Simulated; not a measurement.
# Mg on Mg(0001): change of the work function

How does Mg on the fcc site change the work function of Mg(0001) as the layer fills?

Calculated with an electronic-structure code; plane-wave DFT, PBE, built-in PAW.

This is a report of a sequence of runs, with most program output left out.

### 1. Set-up

The cell holds 4 atoms: 4 Mg. Cell: a = 3.210 Å, b = 3.210 Å, c = 25.820 Å, α = 90.0°, β = 90.0°, γ = 60.0°. Vacuum lies along c.

### 2. The clean slab

The bare slab comes first, as the zero from which every change is counted. The two lowest layers are held at bulk places and the upper ones relax. The dipole correction removes the false field that a one-sided slab makes across the periodic vacuum, so each face gets a flat vacuum level of its own.

Contents of input.yaml:

```yaml
crystal:
  lattice:
    - [3.21, 0.0, 0.0]
    - [1.605, 2.7799415461, 0.0]
    - [0.0, 0.0, 25.81956]
  atoms:
    - { symbol: Mg, position: [0.6666666667, 0.6666666667, 0.3485729424] }
    - { symbol: Mg, position: [0.0, 0.0, 0.4495243141] }
    - { symbol: Mg, position: [0.6666666667, 0.6666666667, 0.5504756859] }
    - { symbol: Mg, position: [0.0, 0.0, 0.6514270576] }
kpoints:
  mp_grid: { grid: [12, 12, 1] }
hamiltonian:
  xc: pbe
scf:
  occupations: { method: fermi_dirac, width: 0.1 }
  convergence: { dr2_threshold: 1.0e-08 }
efield:
  axis: 3
  dipole_correction: true
  ramp_position: 0.97
  ramp_width: 0.06
relax:
  f_tol: 0.02
  max_steps: 60
  constraints: [{ sites: [0, 1] }]
output:
  write_potential: true
  write_density: true
  volumetric_format: npy
```

Launch:

```
> dft run input.yaml --threads 4 --pin off --max-ram 16384MiB --backend cpu --events-out ev --progress --plain --runs-dir out
```

It took 3.9 s on 4 threads of Arm Neoverse V1, shared host; peak memory 0.48 GiB; 15 s of CPU time.

Step by step:

```csv
step,energy less that of the first step (eV),largest force component (eV/Å)
1,0.0000,0.0442
2,-0.0007,0.0154
```

The run keeps the 6 symmetry operations that it works with, so distortions that break them were not tested.

The atoms that moved most (Å):

```csv
atom,dx,dy,dz,length
Mg4,0.000,0.000,0.029,0.029
Mg3,0.000,0.000,0.005,0.005
```

The relaxed structure:

```cif
data_structure
_symmetry_space_group_name_H-M 'P 1'
_symmetry_Int_Tables_number 1
_cell_length_a 3.2100
_cell_length_b 3.2100
_cell_length_c 25.8196
_cell_angle_alpha 90.000
_cell_angle_beta 90.000
_cell_angle_gamma 60.000
_cell_volume 230.40
loop_
_atom_site_label
_atom_site_type_symbol
_atom_site_fract_x
_atom_site_fract_y
_atom_site_fract_z
_atom_site_occupancy
Mg1 Mg 0.66667 0.66667 0.34857 1
Mg2 Mg 0.00000 0.00000 0.44952 1
Mg3 Mg 0.66667 0.66667 0.55067 1
Mg4 Mg 0.00000 0.00000 0.65254 1
```

This step gave:

| Quantity | Value |
| --- | --- |
| energy at zero smearing | -7694.5790 eV |
| work function, upper face | 3.787 eV |
| dipole along the normal | 2.19e-4 e·Å |

Running mean over 2.60652 Å of the planar mean; the ramp of the sawtooth is left out. Electron's electrostatic potential energy less the Fermi level against z:

```csv
z (Å),electron's electrostatic potential energy less the Fermi level (eV)
3.5,3.79
4.0,3.79
4.5,3.79
5.0,3.78
5.5,3.74
6.0,3.64
6.5,3.35
7.0,2.60
7.5,0.686
8.0,-2.09
8.5,-3.58
9.0,-4.02
9.5,-4.07
10.0,-4.04
10.5,-4.02
11.0,-4.01
11.5,-4.00
12.0,-3.99
12.5,-3.98
13.0,-3.98
13.5,-3.99
14.0,-4.00
14.5,-3.99
15.0,-3.95
15.5,-3.89
16.0,-3.97
16.5,-4.06
17.0,-3.95
17.5,-3.30
18.0,-1.31
18.5,1.45
19.0,2.90
19.5,3.47
20.0,3.68
20.5,3.75
21.0,3.78
21.5,3.78
22.0,3.79
22.5,3.79
```

The relaxation took 2 steps and lowered the energy by 7.4e-4 eV; the largest force on the free atoms ends at 0.015 eV/Å.

The work function of the upper face is 3.79 eV.

### 3. The covered slab, k-mesh 4×4×1, coverage 0.111 ML

System of this step: Mg/Mg(0001). The cell holds 37 atoms: 37 Mg. Its edges and angles: a = 9.630 Å, b = 9.630 Å, c = 28.085 Å, α = 90.0°, β = 90.0°, γ = 60.0°. Vacuum lies along c.

The clean slab as it ended is repeated in the plane and the adsorbate is set on one face; the cell's size fixes the coverage, and the k-mesh shrinks with it to keep the sampling density about even. Adsorbate and upper layers relax, since the dipole depends on the height.

Contents of input.yaml:

```yaml
crystal:
  lattice:
    - [9.6299999999, 0.0, 0.0]
    - [4.815, 8.3398246384, 0.0]
    - [0.0, 0.0, 28.0847621917]
  atoms:
    - { symbol: Mg, position: [0.2222222222, 0.2222222222, 0.3204584728] }
    - { symbol: Mg, position: [0.0, 0.0, 0.4132675192] }
    - { symbol: Mg, position: [0.2222222222, 0.2222222222, 0.506258069] }
    - { symbol: Mg, position: [0.0, 0.0, 0.5999070482] }
    - { symbol: Mg, position: [0.2222222222, 0.5555555556, 0.3204584728] }
    - { symbol: Mg, position: [0.0, 0.3333333333, 0.4132675192] }
    - { symbol: Mg, position: [0.2222222222, 0.5555555556, 0.506258069] }
    - { symbol: Mg, position: [0.0, 0.3333333333, 0.5999070482] }
[... 25 atom lines left out ...]
    - { symbol: Mg, position: [0.6666666667, 0.6666666667, 0.4132675192] }
    - { symbol: Mg, position: [0.8888888889, 0.8888888889, 0.506258069] }
    - { symbol: Mg, position: [0.6666666667, 0.6666666667, 0.5999070482] }
    - { symbol: Mg, position: [0.1111111111, 0.1111111111, 0.6795415272] }
kpoints:
  mp_grid: { grid: [4, 4, 1] }
hamiltonian:
  xc: pbe
scf:
  occupations: { method: fermi_dirac, width: 0.1 }
  convergence: { dr2_threshold: 1.0e-08 }
efield:
  axis: 3
  dipole_correction: true
  ramp_position: 0.97
  ramp_width: 0.06
relax:
  f_tol: 0.02
  max_steps: 60
  constraints:
    - { sites: [0, 1, 4, 5, 8, 9, 12, 13, 16, 17, 20, 21, 24, 25, 28, 29, 32, 33] }
output:
  write_potential: true
  write_density: true
  volumetric_format: npy
```

Elapsed: 5.4 min, on 4 threads; peak memory 7.9 GiB; 16 min of CPU time.

Relaxation path:

```csv
step,energy less that of the first step (eV),largest force component (eV/Å)
1,0.0000,0.4844
2,-0.0674,0.1883
3,-0.0690,0.0529
4,-0.0793,0.0203
5,-0.0795,0.0059
```

The run keeps the 6 symmetry operations that it works with, so distortions that break them were not tested.

The atoms that moved most (Å):

```csv
atom,dx,dy,dz,length
Mg16,0.053,-0.031,-0.091,0.110
Mg4,-0.053,-0.031,-0.091,0.110
Mg8,0.000,0.061,-0.091,0.110
Mg37,0.000,0.000,0.063,0.063
Mg20,-0.005,-0.003,0.046,0.047
Mg24,0.000,0.006,0.046,0.047
Mg32,0.005,-0.003,0.046,0.047
Mg23,0.014,-0.008,-0.032,0.036
```

The relaxed structure:

```
Mg
1.0
     9.63000    0.00000    0.00000
     4.81500    8.33982    0.00000
     0.00000    0.00000   28.08476
Mg
37
Direct
  0.22222 0.22222 0.32046
  0.00000 0.00000 0.41327
  0.22294 0.22294 0.50590
  0.99634 0.99634 0.59665
  0.22222 0.55556 0.32046
  0.00000 0.33333 0.41327
  0.22224 0.55555 0.50679
  0.99634 0.34065 0.59665
  0.22222 0.88889 0.32046
  0.00000 0.66667 0.41327
  0.22294 0.88746 0.50590
  0.99961 0.66686 0.59974
  0.55556 0.22222 0.32046
  0.33333 0.00000 0.41327
  0.55555 0.22224 0.50679
  0.34065 0.99634 0.59665
  0.55556 0.55556 0.32046
  0.33333 0.33333 0.41327
  0.55555 0.55555 0.50679
  0.33300 0.33300 0.60155
  0.55556 0.88889 0.32046
  0.33333 0.66667 0.41327
  0.55754 0.88789 0.50511
  0.33300 0.66734 0.60155
  0.88889 0.22222 0.32046
  0.66667 0.00000 0.41327
  0.88746 0.22294 0.50590
  0.66686 0.99961 0.59974
  0.88889 0.55556 0.32046
  0.66667 0.33333 0.41327
  0.88789 0.55754 0.50511
  0.66734 0.33300 0.60155
  0.88889 0.88889 0.32046
  0.66667 0.66667 0.41327
  0.88789 0.88789 0.50511
  0.66686 0.66686 0.59974
  0.11111 0.11111 0.68178
```

Numbers from this step:

| Item | Value |
| --- | --- |
| energy at zero smearing | -71174.1934 eV |
| work function, upper face | 3.469 eV |
| work function, lower face | 3.754 eV |
| dipole along the normal | 0.1267 e·Å |
| step between the vacuum levels | -0.2854 eV |

Running mean over 2.60652 Å of the planar mean; the ramp of the sawtooth is left out. The electron's electrostatic potential energy less the Fermi level by z:

```csv
z (Å),electron's electrostatic potential energy less the Fermi level (eV)
4,3.75
5,3.74
6,3.61
7,2.57
8,-2.10
9,-4.03
10,-4.04
11,-4.02
12,-4.01
13,-4.03
14,-4.01
15,-3.99
16,-4.00
17,-3.99
18,-1.75
19,1.98
20,2.72
21,3.29
22,3.44
23,3.47
24,3.47
25,3.47
```

The relaxation took 5 steps and lowered the energy by 0.080 eV; the largest force on the free atoms ends at 0.0059 eV/Å.

The covered face has 3.47 eV, -0.32 eV against the clean one; the bare back face has moved by -0.04 eV, a measure of how thin the slab is.

### 4. Adsorbate added, k-mesh 6×6×1, coverage 0.25 ML

System of this step: Mg/Mg(0001). The cell holds 17 atoms: 17 Mg. Cell: a = 6.420 Å, b = 6.420 Å, c = 28.085 Å, α = 90.0°, β = 90.0°, γ = 60.0°. Vacuum lies along c.

Another coverage, to see how the dipoles act on each other as their distance changes.

Contents of input.yaml:

```yaml
crystal:
  lattice:
    - [6.4199999999, 0.0, 0.0]
    - [3.21, 5.5598830922, 0.0]
    - [0.0, 0.0, 28.0847621917]
  atoms:
    - { symbol: Mg, position: [0.3333333333, 0.3333333333, 0.3204584728] }
    - { symbol: Mg, position: [0.0, 0.0, 0.4132675192] }
    - { symbol: Mg, position: [0.3333333333, 0.3333333333, 0.506258069] }
    - { symbol: Mg, position: [0.0, 0.0, 0.5999070482] }
    - { symbol: Mg, position: [0.3333333333, 0.8333333333, 0.3204584728] }
    - { symbol: Mg, position: [0.0, 0.5, 0.4132675192] }
    - { symbol: Mg, position: [0.3333333333, 0.8333333333, 0.506258069] }
    - { symbol: Mg, position: [0.0, 0.5, 0.5999070482] }
    - { symbol: Mg, position: [0.8333333333, 0.3333333333, 0.3204584728] }
    - { symbol: Mg, position: [0.5, 0.0, 0.4132675192] }
    - { symbol: Mg, position: [0.8333333333, 0.3333333333, 0.506258069] }
    - { symbol: Mg, position: [0.5, 0.0, 0.5999070482] }
    - { symbol: Mg, position: [0.8333333333, 0.8333333333, 0.3204584728] }
    - { symbol: Mg, position: [0.5, 0.5, 0.4132675192] }
    - { symbol: Mg, position: [0.8333333333, 0.8333333333, 0.506258069] }
    - { symbol: Mg, position: [0.5, 0.5, 0.5999070482] }
    - { symbol: Mg, position: [0.1666666667, 0.1666666667, 0.6795415272] }
kpoints:
  mp_grid: { grid: [6, 6, 1] }
hamiltonian:
  xc: pbe
scf:
  occupations: { method: fermi_dirac, width: 0.1 }
  convergence: { dr2_threshold: 1.0e-08 }
efield:
  axis: 3
  dipole_correction: true
  ramp_position: 0.97
  ramp_width: 0.06
relax:
  f_tol: 0.02
  max_steps: 60
  constraints: [{ sites: [0, 1, 4, 5, 8, 9, 12, 13] }]
output:
  dos: { projected: true, e_range: [-8, 4] }
  write_potential: true
  write_density: true
  volumetric_format: npy
  elf: true
```

Run time: 79 s. Hardware: 4 threads; peak memory 2.4 GiB; 5.2 min of CPU time.

The steps of the relaxation:

```csv
step,energy less that of the first step (eV),largest force component (eV/Å)
1,0.0000,0.5126
2,-0.0698,0.2076
3,-0.0741,0.1026
4,-0.0841,0.0244
5,-0.0844,0.0040
```

Forces are held to the 6 operations that the run works with; a distortion that breaks them can't arise in this run.

The atoms that moved most (Å):

```csv
atom,dx,dy,dz,length
Mg12,0.036,-0.021,-0.100,0.108
Mg4,-0.036,-0.021,-0.100,0.108
Mg8,0.000,0.041,-0.100,0.108
Mg16,0.000,0.000,0.096,0.096
Mg17,0.000,0.000,0.095,0.095
Mg15,0.000,0.000,-0.070,0.070
Mg3,0.009,0.005,-0.011,0.015
Mg7,0.000,-0.010,-0.011,0.015
```

Final coordinates:

```xyz
17
Lattice="6.4200 0.0000 0.0000 3.2100 5.5599 0.0000 0.0000 0.0000 28.0848" Properties=species:S:1:pos:R:3
Mg    3.2100    1.8533    9.0000
Mg    0.0000    0.0000   11.6065
Mg    3.2188    1.8584   14.2073
Mg   -0.0356   -0.0205   16.7480
Mg    4.8150    4.6332    9.0000
Mg    1.6050    2.7799   11.6065
Mg    4.8150    4.6231   14.2073
Mg    1.6050    2.8210   16.7480
Mg    6.4200    1.8533    9.0000
Mg    3.2100    0.0000   11.6065
Mg    6.4112    1.8584   14.2073
Mg    3.2456   -0.0205   16.7480
Mg    8.0250    4.6332    9.0000
Mg    4.8150    2.7799   11.6065
Mg    8.0250    4.6332   14.1479
Mg    4.8150    2.7799   16.9440
Mg    1.6050    0.9266   19.1794
```

Numbers from this step:

```
energy at zero smearing        : -32701.2394 eV
work function, upper face      : 3.318 eV
work function, lower face      : 3.711 eV
dipole along the normal        : 0.07753 e·Å
step between the vacuum levels : -0.3930 eV
```

The density of states has structure finer than the step of the table below, so its rows give means over 0.25 eV, whole bins alone (the curve runs from -8 to 1.98 eV). Peaks (eV: height): -2.980: 29.2, -1.440: 27.9, -1.020: 16.7, 0.120: 33.4, 0.630: 16.7, 1.770: 20.9, 1.920: 19.6.

Density of states against energy, zero at the Fermi level; means over each step:

```csv
energy (eV),density of states (states/eV a cell)
-6.75,0
-6.50,1.18
-6.25,1.53
-6.00,1.45
-5.75,3.00
-5.50,3.22
-5.25,2.92
-5.00,3.29
-4.75,2.88
-4.50,4.28
-4.25,4.10
-4.00,5.32
-3.75,4.87
-3.50,3.00
-3.25,5.67
-3.00,8.56
-2.75,5.45
-2.50,5.01
-2.25,4.79
-2.00,8.84
-1.75,7.06
-1.50,8.82
-1.25,3.43
-1.00,10.0
-0.75,10.4
-0.50,5.18
-0.25,7.92
0.00,11.2
0.25,6.87
0.50,7.80
0.75,9.07
1.00,9.84
1.25,9.14
1.50,9.12
1.75,10.8
```

Projected DOS per atom over height of the atomic layer and energy from the Fermi level. Layers: Mg4 Mg4 Mg4 Mg4 Mg from below.

Values in states/eV, 22 rows by 5 columns, each cell a mean:
```
0.09 0.11 0.11 0.09 0.03
0.13 0.12 0.09 0.07 0.02
0.19 0.14 0.16 0.17 0.13
0.16 0.10 0.12 0.19 0.21
0.14 0.14 0.15 0.19 0.51
0.12 0.15 0.13 0.13 0.25
0.30 0.22 0.23 0.31 0.44
0.22 0.27 0.26 0.19 0.61
0.38 0.30 0.29 0.38 0.33
0.29 0.24 0.21 0.25 0.42
0.38 0.33 0.35 0.30 0.50
0.28 0.28 0.26 0.28 0.32
0.25 0.21 0.25 0.24 0.19
0.27 0.26 0.26 0.31 0.14
0.21 0.19 0.22 0.23 0.11
0.16 0.23 0.21 0.21 0.04
0.15 0.23 0.21 0.20 0.03
0.06 0.15 0.16 0.08 0.01
0.03 0.12 0.12 0.04 0.00
0.00 0.00 0.00 0.00 0.00
0.00 0.00 0.00 0.00 0.00
0.00 0.00 0.00 0.00 0.00
```
Columns: height of the atomic layer (Å) from 9 to 19.2; rows upwards: energy from the Fermi level (eV) from -7.96 to 1.95.

ELF in the ca plane at fractional y = 0.000, with atoms of Mg within 0.2 Å of it. It is the smooth field of the valence electrons, not physical close to the nuclei.

Ten even steps from '0' (0.00) to '9' (0.94), each cell a mean:
```
78776521334214667766403333024433443321000000
76555541122025655566411221133221111000000000
42123453211345421135542112443210000000000000
20002455555555300014555566653100000000000000
20002455555555300014555566653100000000000000
42123453211245421135542112443210000000000000
76555541122025655566411221133221111000000000
78776521333214667766403333024433443321000000
78776521323314677766303333035666777654210000
77766531233115666666412331156667889886421000
64334542111135543345531111366433699998642100
31012455433455410024554334665101389998753100
20001455665555310013555555664100179999753100
31012455433455410024554334665101389998753100
64334542010135543345531001366433699998642100
77766530243115666666412331156667889886421000
78876521423314677776303333035666777654210000
```
Columns run along c (16.0 Å, from fractional 0.29 to 0.86 of the cell), rows up along a (6.4 Å). Atoms in or near the plane, at fractional coordinates: Mg at (0.41, 0.00), Mg at (0.60, 0.00), Mg at (0.41, 0.50), Mg at (0.60, 0.51).

Electrostatic potential energy in the ca plane at fractional y = 0.000, with atoms of Mg within 0.2 Å of it. With pseudopotentials it is smooth inside the atoms' cores, unlike the true potential.

Ten even steps from '0' (-50 eV) to '9' (4 eV), each cell a mean:
```
99999987200589999999972003799999999999999999
99999998645789999999986446899999999999999999
98889999888899988899998888999999999999999999
88888999999999988889999999999999999999999999
88888999999999988889999999999999999999999999
98889999888899988899998888999999999999999999
99999998645789999999986446899999999999999999
99999987200589999999972003799999999999999999
99999986100489999999972002799999999999999999
99999997412689999999985225899999999999999999
99899998777899998999998778999988999999999999
98888999989999988889999999999888899999999999
88788999999999988889999999998878899999999999
98888999989999988889999999999888899999999999
99899998777899998999998778999988999999999999
99999997412689999999985225899999999999999999
99999986100389999999972002799999999999999999
```
Columns run along c (16.0 Å, from fractional 0.29 to 0.86 of the cell; values clipped at the 3rd and 97th percentile), rows up along a (6.4 Å). Atoms in or near the plane, at fractional coordinates: Mg at (0.41, 0.00), Mg at (0.60, 0.00), Mg at (0.41, 0.50), Mg at (0.60, 0.51).

Valence density in the ca plane at fractional y = 0.000, with atoms of Mg within 0.2 Å of it. It is the smooth field of the valence electrons, not physical close to the nuclei.

Ten steps, logarithmic in the rise over the least value, from '0' (0 e/Å³) to '9' (23 e/Å³), each cell a mean:
```
00000001688300000000015985000000000000000000
00000000233100000000001441000000000000000000
00000000000000000000000000000000000000000000
00000000000000000000000000000000000000000000
00000000000000000000000000000000000000000000
00000000000000000000000000000000000000000000
00000000243100000000002442000000000000000000
00000001698300000000015985000000000000000000
00000001799410000000016995100000000000000000
00000001476200000000003663000000000000000000
00000000111000000000000110000000000000000000
00000000000000000000000000000000000000000000
00000000000000000000000000000000000000000000
00000000000000000000000000000000000000000000
00000000111000000000000110000000000000000000
00000001466200000000003662000000000000000000
00000002799410000000016996100000000000000000
```
Columns run along c (16.0 Å, from fractional 0.29 to 0.86 of the cell), rows up along a (6.4 Å). Atoms in or near the plane, at fractional coordinates: Mg at (0.41, 0.00), Mg at (0.60, 0.00), Mg at (0.41, 0.50), Mg at (0.60, 0.51).

The relaxation took 5 steps and lowered the energy by 0.084 eV; the largest force on the free atoms ends at 0.0040 eV/Å.

By hand: a sheet of dipoles makes a step −p/(ε₀A) in the electron's potential. With e/ε₀ = 180.95 V·Å, p = 0.07753 e·Å and A = 35.69 Å², that is −180.95 × (0.07753) / 35.69 = -0.393 eV, and the two vacuum levels of the run differ by -0.393 eV.

The covered face has 3.32 eV, -0.47 eV against the clean one; the bare back face has moved by -0.08 eV, a measure of how thin the slab is.

(Part 1 of 2 ends here.)

[Logs are printed without paths, hosts, clocks, repeated set-up lines and the standing remarks that a program may print on its own settings, such as how far it seeks lower states.]

[Hosts, paths, dates, database ids (printed as entryN), source tags and the programs' standing remarks are cut or masked in the printed files.]

[Maps of the electrostatic potential energy from the program leave out the sawtooth potential of an applied field or a dipole correction, so their vacuum need not be flat; planar profiles and work functions include it.]

[The density of states shown here was stored with 400 of the rows of the run's finer table, so its peaks can read low, often by over a quarter, or be missed, and its means over a window can be off by a tenth or more.]
